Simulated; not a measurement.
# Collinear magnetic orders of 1 ML Fe on Ru(0001), fcc site, 1 substrate layers

Wanted: the moments of 1 ML Fe on Ru(0001), fcc site, 1 substrate layers and the energy of each order that was tried.

Main program and level: unnamed code; PBE; plane-wave spin-polarised DFT, collinear, PAW, relaxation of atoms; PAW set soft_1.

## (1) Starting point

The cell holds 2 atoms: 1 Ru and 1 Fe. Its edges and angles: a = 2.706 Å, b = 2.706 Å, c = 16.094 Å, α = 90.0°, β = 90.0°, γ = 120.0°. pseudomorphic film on a typed substrate lattice, hard-sphere layer spacings, unrelaxed, 14 A of vacuum. Vacuum lies along c.

## (2) Coarse relaxation

The atoms that the input leaves free are moved downhill until their forces fall under the threshold; the cell stays fixed.

File input.yaml:

```yaml
crystal:
  lattice:
    - [2.7058, 0.0, 0.0]
    - [-1.3529, 2.343292, 0.0]
    - [0.0, 0.0, 16.094468]
  atoms:
    - { symbol: Ru, position: [0.0, 0.0, 0.434932] }
    - { symbol: Fe, position: [0.666667, 0.333333, 0.565068], spin: 2.8 }
magnetization:
  spin_polarized: true
kpoints:
  mp_grid: { grid: [10, 10, 1] }
hamiltonian:
  xc: pbe
  pseudopotentials: { kind: paw, paw: { folder: soft_1 } }
scf:
  occupations: { method: fermi_dirac, width: 0.1 }
  lower_state_search: "off"
relax:
  adjacent_minimum: "off"
  f_tol: 0.05
  max_steps: 40
```

Launch:

```
dft run input.yaml --threads 4 --pin off --max-ram 8192MiB --backend cpu --events-out ev --progress --plain --runs-dir out
```

The runs that follow: relaxing the structure; order 1, typed as ferro +; run 2 (antiferro q=(0,1/2,0) +−); energies of the orders. Settings of the main run: cutoff 420 eV, 14×14×1 k-mesh, Fermi-Dirac occupations, smearing width 0.1 eV, start orbitals atoms, PAW set soft 1.

**Question.** What will these runs give for the largest site moment in that state?

Of the runs that finished, the antiferromagnetic state from the start «antiferro q=(0,1/2,0) +−» lies lowest, with moments up to 2.52 μB, 84 meV a magnetic atom below the next, a ferromagnetic state. A coupling run on the lowest state with moments reads a negative rotation (-130 meV a cell at q = (0.32, -0.45, 0.00) of its cell, a point of a coarse mesh), so another order, collinear or not, may lie lower; for orders in the ranking the self-consistent energies outweigh this reading.

| Quantity | Value |
| --- | --- |
| lowest state found | antiferromagnetic (started as antiferro q=(0,1/2,0) +−) |
| largest site moment in that state | 2.52 μB |
| net moment a cell in that state | 0 μB |
| next state | ferromagnetic, 84.3 meV a magnetic atom higher |

[Logs and program files are shortened in this print: banners, set-up blocks, solver, clock and traceback lines can be left out without a mark of their own.]

Wall times in the study that this comes from, which may hold more runs than are used here (PBE, spin-polarised, FeRu, cutoff 420 eV), all on 4 threads of Arm Neoverse V2, shared host:

| run | atoms | k-mesh | wall time |
| --- | --- | --- | --- |
| relaxation of atoms | 2 | 10×10×1 | 6.7 s |
| relaxation of atoms | 2 | 14×14×1 | 5.2 s |
| SCF | 2 | 14×14×1 | 3.9 s |
| SCF | 4 | 14×7×1 | 8.9 s |
| SCF, exchange couplings and bands, from a saved state | 4 | 14×7×1 | 11 min |

Each time is that of one step. Some steps read the files of earlier runs, which need not all be listed here.

[Logs are printed without paths, hosts, clocks, repeated set-up lines and the standing remarks that a program may print on its own settings, such as how far it seeks lower states.]

[Hosts, paths, dates, database ids (printed as entryN), source tags and the programs' standing remarks are cut or masked in the printed files.]

[Where a cell is said to come from a database of computed structures, the database is the Materials Project.]
